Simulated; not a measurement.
# Li2O (111) on Mg(0001): work function and capacitance, part 6 of 6

Aim: how a film of Li2O (111) changes the work function of Mg(0001), and how thick it looks to a field.

Plane-wave DFT, PBE-D3(BJ), built-in PAW.

So far, work function, upper face (eV): step 2 (the bare metal) 3.77; step 3 (7 atoms, units 1) 3.20; step 10 (10 atoms, units 2) 3.13; step 15 (13 atoms, units 3) 3.12.

### Step 19. Relaxing in the field, 13 atoms, units 3, field -0.1 V/Å

The opposite sign, again from the field-free geometry; the difference of the two cancels what relaxes without a field.

The input, input.yaml:

```yaml
crystal:
  lattice:
    - [3.2668333279, -2.9e-09, 0.0]
    - [-1.6334166614, 2.8291606533, 0.0]
    - [0.0, 0.0, 35.2034349969]
  atoms:
    - { symbol: Mg, position: [0.3333333333, 0.6666666667, 0.2556568699] }
    - { symbol: Mg, position: [0.0, 0.0, 0.3286662167] }
    - { symbol: Mg, position: [0.3333333333, 0.6666666667, 0.3997753002] }
    - { symbol: Mg, position: [0.0, 0.0, 0.4715906823] }
    - { symbol: Li, position: [0.0, 0.0, 0.561749507] }
    - { symbol: O, position: [0.6666666667, 0.3333333333, 0.5792912025] }
    - { symbol: Li, position: [0.3333333333, 0.6666666667, 0.59784138] }
    - { symbol: Li, position: [0.6666666667, 0.3333333333, 0.6352305749] }
    - { symbol: O, position: [0.3333333333, 0.6666666667, 0.6535719833] }
    - { symbol: Li, position: [0.0, 0.0, 0.671981763] }
    - { symbol: Li, position: [0.3333333333, 0.6666666667, 0.7091400073] }
    - { symbol: O, position: [0.0, 0.0, 0.7281583808] }
    - { symbol: Li, position: [0.6666666667, 0.3333333333, 0.7452229907] }
kpoints:
  mp_grid: { grid: [12, 12, 1] }
hamiltonian:
  xc: pbe
  dispersion: d3bj
scf:
  occupations: { method: fermi_dirac, width: 0.1 }
  convergence: { dr2_threshold: 1.0e-10 }
efield:
  axis: 3
  dipole_correction: true
  ramp_position: 0.97
  ramp_width: 0.06
  amplitude: -0.1
relax:
  f_tol: 0.001
  max_steps: 60
  constraints: [{ sites: [0, 1] }]
output:
  write_potential: true
  write_density: true
  volumetric_format: npy
```

On the command line:

```bash
$ dft run input.yaml --threads 4 --pin off --max-ram 8192MiB --backend cpu --events-out ev --progress --plain --runs-dir out
```

Numbers of over 12 decimals in the logs are rounded to 6 here.

The log of the run:

```text
[...]
Crystal: 13 atoms, lattice volume = 325.364 Å³
Basis set: ecut = 420 eV, 6489 PW (Γ), exchange–correlation on 48×48×480 points (8 copies of the dense FFT grid, shifted against one another)
Bands: 51, of which v1, the nominal top of the filled ones, is band 38 counted from 1 (37 counted from 0)
Symmetry: 6 space group operations
[...]
- { symbol: O, position: [0.666667, 0.333333, 0.579691] }
    - { symbol: Li, position: [0.333333, 0.666667, 0.598124] }
    - { symbol: Li, position: [0.666667, 0.333333, 0.635507] }
    - { symbol: O, position: [0.333333, 0.666667, 0.653971] }
    - { symbol: Li, position: [-3.422305747827978e-17, -2.303992495515086e-17, 0.672253] }
    - { symbol: Li, position: [0.333333, 0.666667, 0.709437] }
[...]
- { symbol: Li, position: [0.666667, 0.333333, 0.745445] }
[key lines of the parts left out:]
SCF converged after 10 iterations
Free energy (F): -10636.361973 eV
Fermi energy:    0.879552 eV
Dipole field:    D = -0.036746 V/Å  (p = -0.066073 e·Å, saw-weighted, corrected)
```

Run time: 2.1 min. Hardware: 4 threads of Intel Xeon at 2.50GHz (Skylake/Cascade Lake), shared host; peak memory 0.83 GiB; 5 min of CPU time.

The relaxation took 5 steps and lowered the energy by 4.0e-4 eV; the largest force on the free atoms ends at 6.7e-4 eV/Å.

The dipole is -0.0661 e·Å.

### Step 20. Work function against thickness

This step: plane-wave DFT, PBE-D3(BJ), built-in PAW; work function against the film's thickness.

The runs are now put side by side.

Work function, upper face against units of the film:

```
units of the film  work function, upper face (eV)
             0.00                            3.77
             1.00                            3.20
             2.00                            3.13
             3.00                            3.12
```

The dipole along the normal by units of the film:

```
units of the film  dipole along the normal (e·Å)
             0.00                        -1.0e-4
             1.00                         0.0286
             2.00                         0.0324
             3.00                         0.0329
```

### Step 21. Varying the input

This step: plane-wave DFT, PBE-D3(BJ), built-in PAW.

System of this step: 1 unit of Li2O (111) on Mg(0001). The cell holds 7 atoms: 4 Mg, 2 Li and 1 O. Its edges and angles: a = 3.267 Å, b = 3.267 Å, c = 29.869 Å, α = 90.0°, β = 90.0°, γ = 120.0°. Regions: metal, 4 atoms (4 Mg); film, 3 atoms (2 Li and 1 O). Vacuum lies along c.

An input spoilt on purpose, to show how the run answers: it repeats the earlier run at 0.1 V/Å, 1 unit with crystal.atoms[0].spin to 2.0, and scf.max_iter set to 75.

The input, input.yaml:

```yaml
crystal:
  lattice:
    - [3.2668333279, -2.9e-09, 0.0]
    - [-1.6334166614, 2.8291606533, 0.0]
    - [0.0, 0.0, 29.8687185096]
  atoms:
    - { symbol: Mg, position: [0.3333333333, 0.6666666667, 0.3013185851], spin: 2.0 }
    - { symbol: Mg, position: [0.0, 0.0, 0.3873678006] }
    - { symbol: Mg, position: [0.3333333333, 0.6666666667, 0.4711619952] }
    - { symbol: Mg, position: [0.0, 0.0, 0.5557965679] }
    - { symbol: Li, position: [0.0, 0.0, 0.6623771274] }
    - { symbol: O, position: [0.6666666667, 0.3333333333, 0.6839980045] }
    - { symbol: Li, position: [0.3333333333, 0.6666666667, 0.7042794202] }
kpoints:
  mp_grid: { grid: [12, 12, 1] }
hamiltonian:
  xc: pbe
  dispersion: d3bj
scf:
  occupations: { method: fermi_dirac, width: 0.1 }
  convergence: { dr2_threshold: 1.0e-10 }
  max_iter: 75
efield:
  axis: 3
  dipole_correction: true
  ramp_position: 0.97
  ramp_width: 0.06
  amplitude: 0.1
output:
  write_potential: true
  write_density: true
  volumetric_format: npy
```

The log of the run:

```text
Error: inconsistent input (magnetization.spin_polarized): false but per-atom `spin:`, `per_species`, `initial_magnetization`, `magnetic_field`, or `spin_locking` is set
```

It took 0.06 s on 4 threads; peak memory 0.038 GiB.

The input was rejected at the start.

The program's message: “Error: inconsistent input (magnetization.spin_polarized): false but per-atom `spin:`, `per_species`, `initial_magnetization`, `magnetic_field`, or `spin_locking` is set”

The fault put into the input: a moment without spin polarisation.

### Step 22. Outcome

```
work function of the strained metal                 : 3.77 eV
work function with 1 unit                           : 3.20 eV
work function with 2 units                          : 3.13 eV
work function with 3 units                          : 3.12 eV
vacuum-equivalent thickness, 1 units, atoms held    : -0.415 Å
vacuum-equivalent thickness, 1 units, atoms relaxed : -0.881 Å
```

In words: The thickest film changes the work function by -0.65 eV, to 3.12 eV; no ε of the film was obtained. The change is set by the first layers and then levels off. A fall is what compression of the metal's electron tail, or electrons passing from film to metal, would give. In some field runs the program warns of electrons in the vacuum, so the response of those films is left out. Film thickness counts from the metal's top layer to the film's top atom, and the fit includes the thinnest film, which has no interior. The metal is strained by 1.8 % against its tabulated lattice to fit the film, and one registry was run.

[Logs are printed without paths, hosts, clocks, repeated set-up lines and the standing remarks that a program may print on its own settings, such as how far it seeks lower states.]

[Hosts, paths, dates, database ids (printed as entryN), source tags and the programs' standing remarks are cut or masked in the printed files.]

[Maps of the electrostatic potential energy from the program leave out the sawtooth potential of an applied field or a dipole correction, so their vacuum need not be flat; planar profiles and work functions include it.]
